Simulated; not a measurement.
# Pd(111) / 6.0 Å vacuum / Pd(111) under bias, part 2 of 2

How does Pd(111) / 6.0 Å vacuum / Pd(111) conduct as the bias rises, and where does the voltage fall?

unnamed code; plane-wave DFT, PBE, PAW files; density and current solved under bias between two reservoirs (Landauer), atoms on ideal sites; PAW set soft_1 (the session's first sound run).

So far: Starting point; Under bias.

### 2. Under bias (continued)

Electrostatic potential energy in the ca plane at fractional y = 0.667, with atoms of Pd within 0.2 Å of it. With pseudopotentials it is smooth inside the atoms' cores, unlike the true potential.

Ten even steps from '0' (-42 eV) to '9' (19 eV), each cell a mean:
```
57898556899989998655898755799988999999999999
57898556899989998655898755799988999999999999
68998778998666899767899877899766799999999999
89999889986212689888999988998411489999999999
99999999984000489999999999996200169999999999
99999999984000489999999999996200169999999999
89999889986212689989999988998411379999999999
78998778998656899877899877899755799999999999
```
Columns run along c (16.0 Å, from fractional 0.72 to 0.97 of the cell; values clipped at the 3rd and 97th percentile), rows up along a (2.8 Å). Atoms in or near the plane, at fractional coordinates: Pd at (0.79, 0.33), Pd at (0.89, 0.33).

The biased cycles converged, and the potential of a lead differs from one period to the next by at most 27 meV, within some hundredths of an eV as wanted.

By hand: at 2 V the transmission averages 0.00717 per spin between −V/2 and V/2, so I ≈ G0 T V = 7.748×10⁻⁵ S × 0.00717 × 2 V = 1.1e-6 A, against 1.1e-6 A from the program's sum.

### 3. Differences of the sweep

 

This step: plane-wave DFT, PBE, PAW files; density and current solved under bias between two reservoirs (Landauer), differences of the sweep; PAW set soft_1.

Table of dI/dV by differences by bias:

```
bias (V)  dI/dV by differences (G0 a cell)
   0.150                           0.00581
   0.450                           0.00704
   0.800                           0.00790
   1.250                           0.00861
   1.750                           0.00634
```

### 4. The same junction, with changed settings

The run is repeated with changed settings as a check of sensitivity.

 

This step: plane-wave DFT, PBE, PAW files; density and current solved under bias between two reservoirs (Landauer), atoms on ideal sites; changed: kpoints.mp_grid.shift = [0.5, 0.5, 0.0], scf.occupations.method = "cold", scf.occupations.width = 0.05; PAW set soft_1.

Input file input.yaml:

```yaml
crystal:
  lattice:
    - [2.7505039575, 0.0, 0.0]
    - [-1.3752519787, 2.3820063004, 0.0]
    - [0.0, 0.0, 64.9155415419]
  atoms:
    - { symbol: Pd, position: [0.0, 0.0, 0.1078324209] }
    - { symbol: Pd, position: [0.3333333333, 0.6666666667, 0.1424277894] }
    - { symbol: Pd, position: [0.6666666667, 0.3333333333, 0.1770231578] }
    - { symbol: Pd, position: [0.0, 0.0, 0.2116185262] }
    - { symbol: Pd, position: [0.3333333333, 0.6666666667, 0.2462138947] }
    - { symbol: Pd, position: [0.6666666667, 0.3333333333, 0.2808092631] }
    - { symbol: Pd, position: [0.0, 0.0, 0.3154046316] }
    - { symbol: Pd, position: [0.3333333333, 0.6666666667, 0.35] }
    - { symbol: Pd, position: [0.6666666667, 0.3333333333, 0.3845953684] }
    - { symbol: Pd, position: [0.0, 0.0, 0.4191907369] }
    - { symbol: Pd, position: [0.3333333333, 0.6666666667, 0.4537861053] }
    - { symbol: Pd, position: [0.0, 0.0, 0.5462138947] }
    - { symbol: Pd, position: [0.3333333333, 0.6666666667, 0.5808092631] }
    - { symbol: Pd, position: [0.6666666667, 0.3333333333, 0.6154046316] }
    - { symbol: Pd, position: [0.0, 0.0, 0.65] }
    - { symbol: Pd, position: [0.3333333333, 0.6666666667, 0.6845953684] }
    - { symbol: Pd, position: [0.6666666667, 0.3333333333, 0.7191907369] }
    - { symbol: Pd, position: [0.0, 0.0, 0.7537861053] }
    - { symbol: Pd, position: [0.3333333333, 0.6666666667, 0.7883814738] }
    - { symbol: Pd, position: [0.6666666667, 0.3333333333, 0.8229768422] }
    - { symbol: Pd, position: [0.0, 0.0, 0.8575722106] }
    - { symbol: Pd, position: [0.3333333333, 0.6666666667, 0.8921675791] }
kpoints:
  mp_grid: { grid: [8, 8, 1], shift: [0.5, 0.5, 0.0] }
hamiltonian:
  xc: pbe
  pseudopotentials: { kind: paw, paw: { folder: soft_1 } }
scf:
  occupations: { method: cold, width: 0.05 }
  max_iter: 80
output:
  current_voltage:
    leads: [[4, 5], [15, 16]]
    bias: [0.3, 0.6, 1.0, 1.5, 2.0]
    kmesh: [18, 18]
    de: 0.036
    electrode_ends: [10, 11]
  write_potential: true
  write_density: true
  volumetric_format: npy
```

The run is started by

```bash
$ dft run input.yaml --threads 4 --pin off --max-ram 15360MiB --backend cpu --events-out ev --progress --plain --runs-dir out
```

Numbers of over 12 decimals in the logs are rounded to 6 here.

Log:

```text
Warning: crystal.symmetry: narrowed to the stabiliser of the k-point mesh — unitary ops 12 → 4; excluded 8 operations that carry a point of the 8×8×1 mesh (shift [0.5, 0.5, 0]) off the mesh (the run samples exactly the mesh kpoints.mp_grid names, as under crystal.symmetry.detect: false, and its converged state has the mesh's symmetry, not the crystal's; ε∞, the Born charges and the force constants of a linear response (`dielectric:` by the response, `phonons.method: dfpt`) are averaged over those of the crystal's operations that the state keeps within a tolerance, where `mesh_tensors`, `unaveraged_element` or `gamma_mean_max_change_ev_ang2` stands beside them; [rest of the remark cut]
[...]
Crystal: 22 atoms, lattice volume = 425.308 Å³
Basis set: ecut = 420 eV, 8311 PW (Γ)
Bands: 238, of which v1, the nominal top of the filled ones, is band 198 counted from 1 (197 counted from 0)
Symmetry: 4 space group operations
k-points: 20 of 64
[...]
SCF iter   1: F=—  HF=-153422.031013 eV  |F-HF|=—  |Δ(HF+E_count)|=         —  Δρ=1.38e-1  dr2=1.26e2  ethr=3.10e-3  ⟨swp⟩=5.9  Hψ=18535  notcnv=0  defer=199
[...]
SCF iter  15: F=-153401.548022 eV  HF=-153401.548022 eV  |F-HF|=3.85e-8  |Δ(HF+E_count)|=   1.00e-8  S|Δr|=    0.00e0  Δρ=1.60e-6  dr2=4.15e-8  ethr=2.53e-11  ⟨swp⟩=12.3  Hψ=18372  notcnv=0
SCF 1 converged in 15 iterations: F = -153401.548022 eV  dr2 = 4.15e-8
[...]
bias +0 V, iteration  1: dr2 5.04e-1 eV, mean Fermi level 13.7283 eV
bias +0 V, iteration  2: dr2 1.54e-2 eV, mean Fermi level 13.7423 eV
bias +0 V, iteration  3: dr2 1.16e-2 eV, mean Fermi level 13.7335 eV
bias +0 V, iteration  4: dr2 7.76e-4 eV, mean Fermi level 13.7382 eV
bias +0 V, iteration  5: dr2 2.30e-4 eV, mean Fermi level 13.7372 eV
bias +0 V, iteration  6: dr2 8.45e-5 eV, mean Fermi level 13.7378 eV
bias +0 V, iteration  7: dr2 2.55e-5 eV, mean Fermi level 13.7383 eV
bias +0 V, iteration  8: dr2 6.30e-6 eV, mean Fermi level 13.7381 eV
bias +0 V, iteration  9: dr2 6.49e-7 eV, mean Fermi level 13.7380 eV
bias +0 V, iteration 10: dr2 1.79e-7 eV, mean Fermi level 13.7380 eV
bias +0 V, iteration 11: dr2 3.54e-8 eV, mean Fermi level 13.7380 eV
bias +0.3 V, iteration  1: dr2 1.41e3 eV, mean Fermi level 13.7726 eV
bias +0.3 V, iteration  2: dr2 2.04e2 eV, mean Fermi level 13.7453 eV
bias +0.3 V, iteration  3: dr2 8.17e0 eV, mean Fermi level 13.7359 eV
bias +0.3 V, iteration  4: dr2 1.71e-1 eV, mean Fermi level 13.7380 eV
bias +0.3 V, iteration  5: dr2 3.27e-3 eV, mean Fermi level 13.7383 eV
bias +0.3 V, iteration  6: dr2 2.23e-3 eV, mean Fermi level 13.7379 eV
bias +0.3 V, iteration  7: dr2 1.22e-4 eV, mean Fermi level 13.7382 eV
bias +0.3 V, iteration  8: dr2 3.65e-5 eV, mean Fermi level 13.7380 eV
bias +0.3 V, iteration  9: dr2 3.52e-6 eV, mean Fermi level 13.7381 eV
bias +0.3 V, iteration 10: dr2 1.38e-6 eV, mean Fermi level 13.7380 eV
bias +0.3 V, iteration 11: dr2 3.09e-7 eV, mean Fermi level 13.7381 eV
bias +0.3 V, iteration 12: dr2 1.91e-7 eV, mean Fermi level 13.7380 eV
bias +0.3 V, iteration 13: dr2 5.33e-8 eV, mean Fermi level 13.7381 eV
bias +0.6 V, iteration  1: dr2 2.68e-4 eV, mean Fermi level 13.7382 eV
bias +0.6 V, iteration  2: dr2 3.47e-3 eV, mean Fermi level 13.7380 eV
bias +0.6 V, iteration  3: dr2 4.31e-4 eV, mean Fermi level 13.7381 eV
bias +0.6 V, iteration  4: dr2 1.10e-4 eV, mean Fermi level 13.7380 eV
bias +0.6 V, iteration  5: dr2 1.60e-5 eV, mean Fermi level 13.7380 eV
bias +0.6 V, iteration  6: dr2 2.88e-6 eV, mean Fermi level 13.7380 eV
bias +0.6 V, iteration  7: dr2 6.15e-7 eV, mean Fermi level 13.7380 eV
bias +0.6 V, iteration  8: dr2 1.17e-6 eV, mean Fermi level 13.7380 eV
bias +0.6 V, iteration  9: dr2 1.71e-6 eV, mean Fermi level 13.7380 eV
bias +0.6 V, iteration 10: dr2 2.59e-7 eV, mean Fermi level 13.7380 eV
bias +0.6 V, iteration 11: dr2 1.95e-7 eV, mean Fermi level 13.7380 eV
bias +0.6 V, iteration 12: dr2 1.02e-7 eV, mean Fermi level 13.7380 eV
bias +0.6 V, iteration 13: dr2 2.19e-8 eV, mean Fermi level 13.7380 eV
bias +1 V, iteration  1: dr2 2.18e-4 eV, mean Fermi level 13.7381 eV
bias +1 V, iteration  2: dr2 3.51e-4 eV, mean Fermi level 13.7380 eV
bias +1 V, iteration  3: dr2 2.86e-4 eV, mean Fermi level 13.7381 eV
[...]
bias +2 V, iteration  5: dr2 6.25e-3 eV, mean Fermi level 13.7344 eV
bias +2 V, iteration  6: dr2 2.05e-3 eV, mean Fermi level 13.7344 eV
bias +2 V, iteration  7: dr2 2.29e-4 eV, mean Fermi level 13.7342 eV
bias +2 V, iteration  8: dr2 5.35e-5 eV, mean Fermi level 13.7339 eV
bias +2 V, iteration  9: dr2 1.16e-4 eV, mean Fermi level 13.7339 eV
bias +2 V, iteration 10: dr2 3.52e-5 eV, mean Fermi level 13.7339 eV
bias +2 V, iteration 11: dr2 5.91e-6 eV, mean Fermi level 13.7339 eV
bias +2 V, iteration 12: dr2 3.57e-6 eV, mean Fermi level 13.7339 eV
bias +2 V, iteration 13: dr2 1.72e-6 eV, mean Fermi level 13.7339 eV
bias +2 V, iteration 14: dr2 1.73e-6 eV, mean Fermi level 13.7339 eV
bias +2 V, iteration 15: dr2 1.45e-6 eV, mean Fermi level 13.7339 eV
bias +2 V, iteration 16: dr2 7.38e-8 eV, mean Fermi level 13.7339 eV
transmission: 323 of 3185 steps passed
transmission: 638 of 3185 steps passed
[...]
transmission: 3276 of 3276 steps passed
[...]
SCF converged after 15 iterations
Stability not checked: this state was not tested for a lower state beside it, because cold or Methfessel-Paxton smearing, or corrected tetrahedra, fill the levels in a way that the test cannot read (fill_not_monotonic; see scf.lower_state_search)
Free energy (F): -153401.548022 eV
[...]
Internal energy: -153401.553425 eV  (E = F + TS)
E sigma→0 (E₀):  -153401.549823 eV
Entropy (-TS):   0.005404 eV (0.246 meV/atom)
Fermi energy:    13.716187 eV
Step filling:    the computed levels leave a gap of 0.0001 eV = 0.0 smearing widths at the electron count; against every level under it full and every level over it empty, smearing changes F+E_penalty+E_count by -0.628 meV and its σ→0 estimate by -2.429 meV
[...]
--- Band table (eV; the first three rows and the last of 20) ---
  k-point 0: bands = [... 194 lower, 12.8433, 12.8570, 12.8572, 12.8693, 13.0207, 13.0302, 13.1390, 13.1543, ... 36 higher]
  k-point 1: bands = [... 194 lower, 12.9397, 12.9428, 12.9989, 13.0051, 13.1746, 13.1749, 13.3319, 13.3435, ... 36 higher]
  k-point 2: bands = [... 194 lower, 13.6517, 13.6530, 13.7022, 13.7024, 13.7964, 13.7965, 13.8316, 13.8323, ... 36 higher]
  k-point 19: bands = [... 194 lower, 13.9475, 13.9475, 13.9605, 13.9605, 14.3835, 14.3848, 14.8913, 14.8931, ... 36 higher]
--- Current–voltage curve ---
[...]
electrodes : end at 29.46 and 35.46 Å
  density    : 270 bands, filled at a thermal energy of 2.585e-2 eV; current at 300 K
[...]
+0.3     1.3761e-7           1.2466e-7            1.3755e-7       1.9460e-9     +0.300           3.49e-3           28.0   13
[...]
At 0 V the conductance is 4.2373e-7 S, 6.4674e12 S/m².
```

Wall time 42 min (4 threads of Arm Neoverse V2, shared host); peak memory 4.1 GiB; 2.3 h of CPU time.

Numbers from this step:

```
free energy                               : -153401.5480 eV
energy at zero smearing                   : -153401.5498 eV
Fermi energy                              : 13.72 eV
conductance at 0 V                        : 6.47e12 S/m²
conductance at 0 V per cell               : 0.005469 G₀
current at 0.3 V                          : 1.38e-7 A
voltage drop at 0.3 V                     : 0.2996 V
current at 0.6 V                          : 2.94e-7 A
voltage drop at 0.6 V                     : 0.5991 V
current at 1 V                            : 5.43e-7 A
voltage drop at 1 V                       : 0.9981 V
current at 1.5 V                          : 8.70e-7 A
voltage drop at 1.5 V                     : 1.496 V
current at 2 V                            : 1.08e-6 A
voltage drop at 2 V                       : 1.992 V
I/V at the lowest positive bias, per cell : 0.005920 G₀
```

Cell area 6.552 Å². Table of current through one cell, I by bias:

```
bias (V)  current through one cell, I (μA)
   0.000                                 0
   0.300                             0.138
   0.600                             0.294
   1.000                             0.543
   1.500                             0.870
   2.000                              1.08
```

Curves for up to five of the biases; the window between the two Fermi levels is ±V/2. Table of transmission per spin, zone mean by energy, zero at the mean Fermi level; read off at these points:

```
energy (eV)      0 V    0.3 V    0.6 V    1.5 V      2 V
      -1.26        -        -        -        -  0.00160
      -1.15        -        -        -        -  0.00201
      -1.04        -        -        -  0.00287  0.00214
      -0.97        -        -        -  0.00339  0.00184
      -0.86        -        -        -  0.00358  0.00167
      -0.76        -        -        -  0.00338  0.00260
      -0.65        -        -        -  0.00517  0.00393
      -0.54        -        -  0.00761  0.00527  0.00359
      -0.47        -        -  0.00754  0.00443  0.00373
      -0.36        -  0.00580  0.00689  0.00465  0.00850
      -0.25  0.00770  0.00834  0.00498  0.00643  0.00537
      -0.14  0.00758  0.00651  0.00701  0.00779  0.00554
      -0.07  0.00672  0.00598  0.00730  0.00808  0.00611
      -0.04  0.00546  0.00588  0.00687  0.00791  0.00687
       0.00  0.00533  0.00604  0.00653  0.00780  0.00813
       0.04  0.00526  0.00574  0.00633  0.00769   0.0117
       0.14  0.00534  0.00543  0.00650  0.00695  0.00964
       0.25  0.00567  0.00571  0.00597  0.00747  0.00940
       0.36        -  0.00614  0.00630   0.0110  0.00872
       0.47        -        -  0.00679  0.00953  0.00801
       0.54        -        -  0.00720  0.00945   0.0138
       0.65        -        -        -  0.00962  0.00813
       0.76        -        -        -  0.00957  0.00875
       0.86        -        -        -  0.00883  0.00945
       0.97        -        -        -  0.00843  0.00911
       1.04        -        -        -  0.00905  0.00976
       1.15        -        -        -        -   0.0109
       1.26        -        -        -        -   0.0127
```

The open channels of the leads at 0 V, zone mean by energy, zero at the Fermi level:

```
energy (eV)  channels left  channels right
     -0.288           1.94            1.94
     -0.252           1.98            1.98
     -0.216           1.99            1.99
     -0.180           2.06            2.06
     -0.144           2.06            2.06
     -0.108           1.86            1.86
     -0.072           1.82            1.82
     -0.036           1.65            1.65
      0.000           1.52            1.52
      0.036           1.37            1.37
      0.072           1.12            1.12
      0.108           1.00            1.00
      0.144          0.910           0.910
      0.180          0.886           0.886
      0.216          0.929           0.929
      0.252          0.664           0.664
      0.288          0.651           0.651
```

Table of Hartree potential energy less that at 0 V, planar mean by z:

```
z (Å)  0.3 V (eV)  0.6 V (eV)  1 V (eV)  1.5 V (eV)  2 V (eV)
  2.5      0.0684       0.137     0.228       0.343     0.454
  5.0       0.134       0.269     0.448       0.671     0.893
  7.5       0.150       0.299     0.499       0.748     0.993
 10.0       0.150       0.300     0.500       0.749     0.995
 12.5       0.150       0.300     0.499       0.748     0.995
 15.0       0.150       0.299     0.499       0.748     0.993
 17.5       0.149       0.299     0.498       0.746     0.991
 20.0       0.149       0.299     0.497       0.746     0.991
 22.5       0.150       0.300     0.499       0.749     0.994
 25.0       0.150       0.300     0.499       0.749     0.994
 27.5       0.150       0.300     0.500       0.749     0.995
 30.0       0.151       0.300     0.501       0.749     0.993
 32.5    -0.00271    -0.00506  -0.00499    -0.00299    0.0444
 35.0      -0.150      -0.301    -0.502      -0.753    -0.996
 37.5      -0.150      -0.300    -0.500      -0.751     -1.00
 40.0      -0.150      -0.300    -0.500      -0.750     -1.00
 42.5      -0.150      -0.300    -0.499      -0.749     -1.00
 45.0      -0.150      -0.300    -0.500      -0.750     -1.00
 47.5      -0.150      -0.299    -0.499      -0.748     -1.00
 50.0      -0.149      -0.299    -0.498      -0.748     -1.00
 52.5      -0.150      -0.300    -0.500      -0.750     -1.00
 55.0      -0.150      -0.300    -0.500      -0.750     -1.00
 57.5      -0.150      -0.300    -0.499      -0.749     -1.00
 60.0      -0.133      -0.264    -0.442      -0.662    -0.887
 62.5     -0.0666      -0.132    -0.221      -0.331    -0.445
```

With the changed settings the conductance at 0 V moves by 2.5 % from the earlier run's 6.3e12 S/m².

### 5. Results

| Item | Value |
| --- | --- |
| conductance at 0 V | 6.3e12 S/m² |
| current density at 0.3 V | 2.06e12 A/m² |
| current density at 0.6 V | 4.56e12 A/m² |
| current density at 1 V | 8.30e12 A/m² |
| current density at 1.5 V | 1.34e13 A/m² |
| current density at 2 V | 1.71e13 A/m² |
| voltage drop at 2 V | 1.99 V |

The junction passes 1.7e13 A/m² at 2 V and has a conductance of 6.3e12 S/m² at 0 V. With 0.0053 G0 per surface cell the junction is in the tunnelling regime. 99.6 % of the bias falls between the cuts in the two leads at 2 V, the rest at the reservoirs. I/V changes by a factor of 1.2 from 0.3 to 2 V: the curve is superlinear. I/V reads 1, 1.1, 1.2, 1.3 and 1.2 of its value at 0.3 V along the sweep, and the conductance at 0 V is 0.92 of it. At such a bias the atoms are still frozen at their places and the functional is that of the ground state; both are approximations. On every other k-point the current differs by up to 11 % (at 0.6 V), so the mesh isn't converged.

[Logs are printed without paths, hosts, clocks, repeated set-up lines and the standing remarks that a program may print on its own settings, such as how far it seeks lower states.]

[Hosts, paths, dates, database ids (printed as entryN), source tags and the programs' standing remarks are cut or masked in the printed files.]
